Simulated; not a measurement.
# SnTeSe monolayer, Janus: energy less the reference against strain, fitted and tested on a withheld row

System: SnTeSe monolayer, Janus, 1 Sn, 1 Se and 1 Te in the cell. From the study “SnTeSe monolayer, Janus: modes against biaxial strain in the plane of the sheet”.

Method: DFT PBE, scalar-relativistic, plane waves, PAW; PAW set soft_1. Settings shared by all rows: cutoff 420 eV. Spin-orbit coupling is left out, which can matter for the heavy elements here. The starting cell was built on a prototype and not taken from a measurement. Only the zone centre was solved, so an instability at another wavevector cannot show here.

Energies are extrapolated to zero smearing, and E0 is that at rest; the cell is clamped and the atoms are relaxed; all runs use 12×12×1 k points and Methfessel-Paxton smearing of 0.2 eV.

Computed values, one withheld:

| strain (%) | energy less the reference (meV/atom) |
| --- | --- |
| -3 | 15.72 |
| -2 | ? |
| -1 | 1.62 |
| 0 | 0.00 |
| 1 | 1.60 |
| 2 | 6.17 |
| 3 | 13.57 |
| 4 | 23.66 |
| 5 | 36.29 |

What energy less the reference should the row at strain = -2 % hold? Fit a suitable law to the other rows.

**Law.** Counted from rest, the energy starts with the square of the strain, and a cubic term holds the first anharmonic part. In symbols, E = c2 x² + c3 x³, x in %, with energy less the reference in meV/atom.

**Fit.** Least squares on 7 rows gives c2 = 1.6303 and c3 = -0.036451.

| strain (%) | computed | fit | computed − fit |
| --- | --- | --- | --- |
| -3 | 15.72 | 15.657 | 0.063 |
| -1 | 1.62 | 1.667 | -0.047 |
| 1 | 1.60 | 1.594 | 0.006 |
| 2 | 6.17 | 6.230 | -0.060 |
| 3 | 13.57 | 13.689 | -0.119 |
| 4 | 23.66 | 23.752 | -0.092 |
| 5 | 36.29 | 36.201 | 0.089 |

The cubic term is negative, so stretching costs less than compression of the same size.

**Prediction.** At strain = -2 % the law predicts 6.813 meV/atom. The computed value is 6.75 meV/atom, 0.063 below the prediction. The row lies between fitted rows, so this is an interpolation. The miss is about equal to the rms residual of the fit, 0.076.

Measured cost of this study's runs, whether or not they are used above (PBE, SnTeSe, 3 atoms, cutoff 420 eV), all on 8 threads of AMD EPYC 7B13 (Zen 3), shared host:

| run | k-mesh | runs | wall time |
| --- | --- | --- | --- |
| cell relaxation | 6×6×1 | 1 | 9.4 s |
| cell relaxation | 12×12×1 | 2 | 17 s each |
| DFPT phonons | 12×12×1 | 9 | 38 to 44 s each |
| relaxation of atoms | 12×12×1 | 8 | 11 to 14 s each |

[Hosts, paths, dates, database ids (printed as entryN), source tags and the programs' standing remarks are cut or masked in the printed files.]
